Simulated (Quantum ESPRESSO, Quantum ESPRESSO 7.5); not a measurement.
## Conductance against width: vacuum gaps between two W(110) faces

Wanted: T at the Fermi level along a series, and its decay constant, for vacuum gaps between two W(110) faces.

Method: plane-wave DFT, PBE, JTH PAW pseudopotentials, in Quantum ESPRESSO 7.5.

### Step 1. Set-up

The cell holds 16 atoms: 16 W. Its edges and angles: a = 3.180 Å, b = 2.754 Å, c = 36.729 Å, α = 90.0°, β = 90.0°, γ = 54.7°. It derives from W. Regions: left lead, 8 atoms (8 W); right lead, 8 atoms (8 W). The structure is stacked along c, and the current runs across the ab planes.

Structure file:

```cif
data_structure
_symmetry_space_group_name_H-M 'P 1'
_symmetry_Int_Tables_number 1
_cell_length_a 3.1800
_cell_length_b 2.7540
_cell_length_c 36.7290
_cell_angle_alpha 90.000
_cell_angle_beta 90.000
_cell_angle_gamma 54.736
_cell_volume 262.63
loop_
_atom_site_label
_atom_site_type_symbol
_atom_site_fract_x
_atom_site_fract_y
_atom_site_fract_z
_atom_site_occupancy
W1 W 0.00000 0.00000 0.00000 1
W2 W 0.50000 0.00000 0.06122 1
W3 W 0.00000 0.00000 0.12244 1
W4 W 0.50000 0.00000 0.18366 1
W5 W 0.00000 0.00000 0.24489 1
W6 W 0.50000 0.00000 0.30611 1
W7 W 0.00000 0.00000 0.36733 1
W8 W 0.50000 0.00000 0.42855 1
W9 W 0.00000 0.00000 0.51023 1
W10 W 0.50000 0.00000 0.57145 1
W11 W 0.00000 0.00000 0.63267 1
W12 W 0.50000 0.00000 0.69389 1
W13 W 0.00000 0.00000 0.75511 1
W14 W 0.50000 0.00000 0.81634 1
W15 W 0.00000 0.00000 0.87756 1
W16 W 0.50000 0.00000 0.93878 1
```

### Step 2. Self-consistent run, 3 Å

One periodic cell holds a stretch of lead, the junction and more lead; the atoms stay as built.

Input file j0.scf.in:

```
&control
  prefix = 'j0.scf'
  outdir = './out'
  pseudo_dir = './pseudo'
  calculation = 'scf'
  tprnfor = .true.
/
&system
  ibrav = 0
  nat = 16
  ntyp = 1
  ecutwfc = 45
  ecutrho = 360
  occupations = 'smearing'
  smearing = 'mv'
  degauss = 0.01
/
&electrons
  conv_thr = 1e-07
  mixing_beta = 0.25
  electron_maxstep = 120
  mixing_mode = 'local-TF'
/
ATOMIC_SPECIES
  W   183.8400  W.GGA_PBE-JTH.UPF
CELL_PARAMETERS angstrom
  3.18000000000000 0.00000000000000 0.00000000000000
  1.59000000000000 2.24859956417322 0.00000000000000
  0.00000000000000 0.00000000000000 36.72899346259832
ATOMIC_POSITIONS crystal
  W   0.000000000000 0.000000000000 0.000000000000
  W   0.500000000000 0.000000000000 0.061221377233
  W   0.000000000000 0.000000000000 0.122442754467
  W   0.500000000000 0.000000000000 0.183664131700
  W   0.000000000000 0.000000000000 0.244885508933
  W   0.500000000000 0.000000000000 0.306106886167
  W   0.000000000000 0.000000000000 0.367328263400
  W   0.500000000000 0.000000000000 0.428549640633
  W   0.000000000000 0.000000000000 0.510228982134
  W   0.500000000000 0.000000000000 0.571450359367
  W   0.000000000000 0.000000000000 0.632671736600
  W   0.500000000000 0.000000000000 0.693893113833
  W   0.000000000000 0.000000000000 0.755114491067
  W   0.500000000000 0.000000000000 0.816335868300
  W   0.000000000000 0.000000000000 0.877557245533
  W   0.500000000000 0.000000000000 0.938778622767
K_POINTS automatic
  9 10 1 0 0 0
```

Run with:

```bash
> OMP_NUM_THREADS=1 mpirun -n 4 pw.x -nk 4 -in j0.scf.in > j0.scf.out
```

Log:

```text
Program PWSCF v.7.5 starts
[citation notice left out]

     Parallel version (MPI & OpenMP), running on       4 processor cores
     Number of MPI processes:                 4
     Threads/MPI process:                     1

     MPI processes distributed on     1 nodes
[...]
Current dimensions of program PWSCF are:
     Max number of different atomic species (ntypx) = 10
     Max number of k-points (npk) =  40000
     Max angular momentum in pseudopotentials (lmaxx) =  4
     file W.GGA_PBE-JTH.UPF: wavefunction(s)  5S 6S 5P 6P 5D 0D renormalized
     Message from routine setup:
     using ibrav=0 with symmetry is DISCOURAGED, use correct ibrav instead

     K-points division:     npool     =       4
     Subspace diagonalization in iterative solution of the eigenvalue problem:
     a serial algorithm will be used

     G-vector sticks info
     --------------------
     sticks:   dense  smooth     PW     G-vecs:    dense   smooth      PW
     Sum         731     367    129               204489    72095   14765

     Using Slab Decomposition

     bravais-lattice index     =            0
     lattice parameter (alat)  =       6.0093  a.u.
     unit-cell volume          =    1772.3311 (a.u.)^3
     number of atoms/cell      =           16
     number of atomic types    =            1
     number of electrons       =       224.00
     number of Kohn-Sham states=          134
     kinetic-energy cutoff     =      45.0000  Ry
     charge density cutoff     =     360.0000  Ry
     scf convergence threshold =      1.0E-07
     mixing beta               =       0.2500
     number of iterations used =            8  local-TF  mixing
     Exchange-correlation= SLA PW PBX PBC
                           (   1   4   3   4   0   0   0)

     celldm(1)=   6.009329  celldm(2)=   0.000000  celldm(3)=   0.000000
     celldm(4)=   0.000000  celldm(5)=   0.000000  celldm(6)=   0.000000

     crystal axes: (cart. coord. in units of alat)
               a(1) = (   1.000000   0.000000   0.000000 )
               a(2) = (   0.500000   0.707107   0.000000 )
               a(3) = (   0.000000   0.000000  11.549998 )

     reciprocal axes: (cart. coord. in units 2 pi/alat)
               b(1) = (  1.000000 -0.707107  0.000000 )
               b(2) = (  0.000000  1.414214  0.000000 )
               b(3) = (  0.000000  0.000000  0.086580 )

     PseudoPot. # 1 for W  read from file:
     ./pseudo/W.GGA_PBE-JTH.UPF
     Pseudo is Projector augmented-wave + core cor, Zval = 14.0
     Generated using ATOMPAW code
     Shape of augmentation charge: BESSEL
     Using radial grid of 1121 points,  6 beta functions with:
                l(1) =   0
                l(2) =   0
                l(3) =   1
                l(4) =   1
                l(5) =   2
                l(6) =   2
     Q(r) pseudized with 0 coefficients

     atomic species   valence    mass     pseudopotential
     W                14.00   183.84000     W ( 1.00)

      4 Sym. Ops. (no inversion) found

   Cartesian axes

     site n.     atom                  positions (alat units)
         1        W      tau(   1) = (   0.0000000   0.0000000   0.0000000  )
         2        W      tau(   2) = (   0.5000000   0.0000000   0.7071068  )
         3        W      tau(   3) = (   0.0000000   0.0000000   1.4142136  )
         4        W      tau(   4) = (   0.5000000   0.0000000   2.1213203  )
         5        W      tau(   5) = (   0.0000000   0.0000000   2.8284271  )
         6        W      tau(   6) = (   0.5000000   0.0000000   3.5355339  )
         7        W      tau(   7) = (   0.0000000   0.0000000   4.2426407  )
         8        W      tau(   8) = (   0.5000000   0.0000000   4.9497475  )
         9        W      tau(   9) = (   0.0000000   0.0000000   5.8931437  )
        10        W      tau(  10) = (   0.5000000   0.0000000   6.6002505  )
        11        W      tau(  11) = (   0.0000000   0.0000000   7.3073573  )
        12        W      tau(  12) = (   0.5000000   0.0000000   8.0144640  )
        13        W      tau(  13) = (   0.0000000   0.0000000   8.7215708  )
        14        W      tau(  14) = (   0.5000000   0.0000000   9.4286776  )
        15        W      tau(  15) = (   0.0000000   0.0000000  10.1357844  )
        16        W      tau(  16) = (   0.5000000   0.0000000  10.8428912  )

     number of k points=    46  Marzari-Vanderbilt smearing, width (Ry)=  0.0100
                       cart. coord. in units 2pi/alat
        k(    1) = (   0.0000000   0.0000000   0.0000000), wk =   0.0222222
        k(    2) = (   0.0000000   0.1414214   0.0000000), wk =   0.0444444
        k(    3) = (   0.0000000   0.2828427   0.0000000), wk =   0.0444444
        k(    4) = (   0.0000000   0.4242641   0.0000000), wk =   0.0444444
        k(    5) = (   0.0000000   0.5656854   0.0000000), wk =   0.0444444
        k(    6) = (   0.0000000  -0.7071068   0.0000000), wk =   0.0222222
        k(    7) = (   0.1111111  -0.0785674   0.0000000), wk =   0.0444444
        k(    8) = (   0.1111111   0.0628539   0.0000000), wk =   0.0444444
        k(    9) = (   0.1111111   0.2042753   0.0000000), wk =   0.0444444
        k(   10) = (   0.1111111   0.3456966   0.0000000), wk =   0.0444444
[...]
k(   46) = (   0.4444444  -0.4556910   0.0000000), wk =   0.0444444

     Dense  grid:   204489 G-vectors     FFT dimensions: (  40,  32, 432)

     Smooth grid:    72095 G-vectors     FFT dimensions: (  25,  24, 300)

     Estimated max dynamical RAM per process >     585.97 MB

     Estimated total dynamical RAM >       2.14 GB

     Initial potential from superposition of free atoms

     starting charge     223.9911, renormalised to     224.0000
     Starting wfcs are  288 randomized atomic wfcs
     Checking if some PAW data can be deallocated...

     total cpu time spent up to now is       26.8 secs

     per-process dynamical memory:   384.1 Mb

     Self-consistent Calculation

     iteration #  1     ecut=    45.00 Ry     beta= 0.25
     Davidson diagonalization with overlap
     ethr =  1.00E-02,  avg # of iterations =  2.0

     Threshold (ethr) on eigenvalues was too large:
     Diagonalizing with lowered threshold

     Davidson diagonalization with overlap
     ethr =  7.08E-04,  avg # of iterations =  1.4

     total cpu time spent up to now is       89.6 secs

     total energy              =  -12164.22032248 Ry
     estimated scf accuracy    <       1.60016159 Ry

     iteration #  2     ecut=    45.00 Ry     beta= 0.25
[...]
19.6167  19.6280  19.6333  19.6695  19.8129  19.8286  19.9014  19.9973
    20.0735  20.1041  20.1261  20.2738  20.5445  21.0450  21.2105  21.2262
    21.3443  21.4000  21.4290  21.5916  21.5917  21.7932  21.8989  22.0939
    22.1277  22.1301  22.1683  22.2275  22.2305  22.2792

          k = 0.0000 0.2828 0.0000 (  9131 PWs)   bands (ev):

   -53.2813 -53.2805 -53.2736 -53.2704 -53.2664 -53.2556 -53.2437 -53.2305
   -53.2218 -53.2126 -53.2005 -53.1881 -53.1772 -53.1725 -53.1694 -53.1635
   -17.9797 -17.9553 -17.9151 -17.8530 -17.8015 -17.7165 -17.6506 -17.5491
   -17.4830 -17.4616 -17.4537 -17.4319 -17.4115 -17.4030 -17.3783 -17.3750
   -17.3643 -17.3612 -17.3556 -17.3519 -17.3409 -17.3060 -17.2946 -17.2753
   -17.2621 -17.2387 -17.2386 -17.2335 -17.2325 -17.2271 -17.2245 -17.2230
   -17.2215 -17.2203 -17.1985 -17.1833 -17.1546 -17.1521 -17.1168 -17.0880
   -17.0829 -17.0649 -17.0565 -17.0451 -17.0205 -16.9611 -16.9247 -16.8957
    13.0658  13.1923  13.3510  13.6690  13.8846  14.3677  14.5829  15.1541
    15.3155  15.8153  15.9008  15.9800  16.0250  16.0615  16.1225  16.3400
    17.8267  17.8463  17.9708  17.9978  18.0423  18.1646  18.1647  18.5820
    18.8148  18.8254  18.9297  19.1001  19.2476  19.2479  19.2726  19.2848
    19.3172  19.3494  19.3592  19.3964  19.4021  19.4445  19.5270  19.5408
    19.5859  19.6418  19.6706  19.7783  19.8310  19.8961  19.9150  19.9508
    19.9643  20.2500  20.3835  20.5773  20.6629  20.6726  20.8437  20.9340
    20.9849  21.0420  21.0667  21.0962  21.1667  21.1824  21.2644  21.2648
    21.3560  21.3817  21.4456  21.4487  21.5712  21.8038

          k = 0.0000 0.4243 0.0000 (  9043 PWs)   bands (ev):

   -53.2431 -53.2423 -53.2365 -53.2340 -53.2292 -53.2191 -53.2080 -53.1958
   -53.1880 -53.1797 -53.1684 -53.1570 -53.1468 -53.1426 -53.1400 -53.1343
   -17.8680 -17.8482 -17.8148 -17.7671 -17.7351 -17.7308 -17.7299 -17.7190
   -17.7084 -17.6975 -17.6878 -17.6832 -17.6749 -17.6623 -17.6600 -17.6036
   -17.5952 -17.5727 -17.5570 -17.5428 -17.5297 -17.5136 -17.4964 -17.4952
   -17.4932 -17.4868 -17.4842 -17.4778 -17.4594 -17.4414 -17.3957 -17.3920
   -17.3551 -17.3286 -17.3136 -17.2809 -17.2440 -17.2398 -17.2142 -17.1900
   -17.1809 -17.1690 -17.1668 -17.0801 -17.0158 -16.9584 -16.9242 -16.8970
    14.3467  14.4717  14.6332  14.9355  15.1523  15.5677  15.7698  16.0560
    16.1346  16.1445  16.2579  16.2660  16.4290  16.4488  16.5121  16.5584
    16.5620  16.5645  16.5854  16.7015  16.9205  17.1822  17.1984  17.6686
    17.7502  18.1244  18.2503  18.2627  18.2667  18.4380  18.7065  18.7475
    18.7683  19.0287  19.0395  19.1014  19.3192  19.5138  19.8666  20.4428
    20.7652  20.7906  20.7925  20.8513  20.9250  21.1808  21.1848  21.2502
    21.2985  21.3126  21.3185  21.3778  21.3856  21.4059  21.4083  21.5530
    21.6500  21.6634  21.6955  21.7000  21.9943  22.0830  22.1442  22.6228
    22.6798  22.7965  22.9967  23.0090  23.0989  23.1611

          k = 0.0000 0.5657 0.0000 (  8965 PWs)   bands (ev):

   -53.2122 -53.2114 -53.2064 -53.2046 -53.1987 -53.1893 -53.1789 -53.1676
   -53.1606 -53.1530 -53.1424 -53.1318 -53.1221 -53.1183 -53.1160 -53.1107
   -18.0246 -18.0193 -18.0035 -17.9832 -17.9624 -17.9367 -17.9090 -17.8747
   -17.8454 -17.8153 -17.7946 -17.7769 -17.7704 -17.7640 -17.7580 -17.7168
   -17.7161 -17.7100 -17.7073 -17.6923 -17.6878 -17.6842 -17.6534 -17.6469
   -17.6233 -17.6073 -17.5864 -17.5488 -17.5359 -17.5016 -17.4777 -17.4598
   -17.4167 -17.3849 -17.3831 -17.3448 -17.3163 -17.3143 -17.2892 -17.2797
   -17.2674 -17.2267 -17.1549 -17.0717 -17.0099 -16.9557 -16.9237 -16.8982
    14.7706  14.8948  15.0595  15.3529  15.4756  15.5290  15.5712  15.5805
    15.6126  15.6997  15.7515  15.8622  15.9147  15.9664  16.0557  16.1096
    16.1642  16.2531  16.3204  16.4399  16.4779  16.5731  16.7130  17.1839
    17.3834  17.6302  17.7624  17.9579  18.0424  18.2317  18.2875  18.5955
    19.0052  19.1222  19.1790  19.5109  19.9211  20.0488  20.2355  20.4174
    20.6659  21.2045  21.2223  21.3229  21.4101  21.5488  21.8493  21.8790
    21.9881  22.0042  22.1103  22.5508  22.7343  22.7741  22.9102  23.0224
    23.0403  23.1315  23.2792  23.8260  23.8664  23.9161  23.9476  23.9568
    24.1244  24.1749  24.1853  24.6013  24.6176  24.8645

          k = 0.0000-0.7071 0.0000 (  8972 PWs)   bands (ev):

   -53.2005 -53.1996 -53.1949 -53.1933 -53.1870 -53.1779 -53.1678 -53.1568
   -53.1500 -53.1428 -53.1325 -53.1221 -53.1126 -53.1090 -53.1069 -53.1017
   -18.1333 -18.1270 -18.1094 -18.0861 -18.0623 -18.0324 -18.0009 -17.9614
   -17.9282 -17.8925 -17.8680 -17.8357 -17.8147 -17.7945 -17.7853 -17.7729
   -17.7586 -17.7496 -17.7393 -17.7263 -17.7193 -17.6952 -17.6858 -17.6648
   -17.6344 -17.6273 -17.5935 -17.5893 -17.5415 -17.5230 -17.4994 -17.4654
   -17.4557 -17.4217 -17.3830 -17.3744 -17.3521 -17.3267 -17.3171 -17.3071
   -17.3045 -17.2198 -17.1495 -17.0681 -17.0076 -16.9548 -16.9236 -16.8987
    14.7576  14.8768  15.0362  15.2082  15.2170  15.2848  15.3110  15.3185
    15.4049  15.4623  15.5140  15.5899  15.7222  15.7348  15.8614  15.9350
    15.9444  16.0383  16.0792  16.2902  16.3591  16.3689  16.6414  17.2405
    17.4537  17.5322  17.5878  17.7856  18.1213  18.2945  18.4335  18.5972
    18.9738  19.3693  19.4936  19.7953  20.1223  20.5655  20.7401  20.9612
    21.0151  21.0367  21.0693  21.2270  21.5119  21.5855  21.6759  21.8210
    21.9824  22.0081  22.0098  22.4079  22.6752  22.9464  23.0774  23.2885
    23.3390  23.4918  23.5556  24.3253  24.6647  24.7062  24.8973  25.0760
    25.1048  25.5693  25.8100  25.8708  25.9436  25.9628

[...]
the Fermi energy is    20.9603 ev

!    total energy              =  -12164.03597731 Ry
     total all-electron energy =    -12164.035977 Ry
     estimated scf accuracy    <       0.00000008 Ry
     smearing contrib. (-TS)   =       0.00014728 Ry
     internal energy E=F+TS    =  -12164.03612459 Ry

     The total energy is F=E-TS. E is the sum of the following terms:
     one-electron contribution =    -310.16803598 Ry
     hartree contribution      =     386.73567016 Ry
     xc contribution           =    -451.80347626 Ry
     ewald contribution        =   -1827.33872003 Ry
     one-center paw contrib.   =   -9961.46156248 Ry

     convergence has been achieved in  13 iterations

     Forces acting on atoms (cartesian axes, Ry/au):

     atom    1 type  1   force =     0.00000000    0.00000000   -0.00102092
     atom    2 type  1   force =     0.00000000    0.00000000    0.00107588
     atom    3 type  1   force =     0.00000000    0.00000000    0.00008939
     atom    4 type  1   force =     0.00000000    0.00000000   -0.00193082
     atom    5 type  1   force =     0.00000000    0.00000000    0.00052958
     atom    6 type  1   force =     0.00000000    0.00000000    0.00121576
     atom    7 type  1   force =     0.00000000    0.00000000    0.01118072
     atom    8 type  1   force =     0.00000000    0.00000000    0.06717603
     atom    9 type  1   force =     0.00000000    0.00000000   -0.06730337
     atom   10 type  1   force =     0.00000000    0.00000000   -0.01100586
     atom   11 type  1   force =     0.00000000    0.00000000   -0.00138786
     atom   12 type  1   force =     0.00000000    0.00000000   -0.00061280
     atom   13 type  1   force =     0.00000000    0.00000000    0.00214532
     atom   14 type  1   force =     0.00000000    0.00000000    0.00006802
     atom   15 type  1   force =     0.00000000    0.00000000   -0.00133150
     atom   16 type  1   force =     0.00000000    0.00000000    0.00111245

     Total force =     0.096468     Total SCF correction =     0.001834

[...]
=------------------------------------------------------------------------------=
   JOB DONE.
=------------------------------------------------------------------------------=
```

It took 9 min on 4 MPI ranks of Arm Neoverse V2, shared host; peak memory 2.1 GiB; 36 min of CPU time.

This step gave:

```
free energy  : -165500.1406 eV
Fermi energy : 20.96 eV
```

The run needed 13 iterations to bring the estimated error under 1e-07 Ry; the largest force on any atom, held or free, is 1.73 eV/Å.

(Continued in part 2 of 5.)

[Logs are printed without paths, hosts, clocks, repeated set-up lines and the standing remarks that a program may print on its own settings, such as how far it seeks lower states.]

[Hosts, paths, dates, database ids (printed as entryN), source tags and the programs' standing remarks are cut or masked in the printed files.]

[Maps of the electrostatic potential energy from the unnamed code leave out the sawtooth potential of an applied field or a dipole correction, so their vacuum need not be flat; planar profiles and work functions include it.]
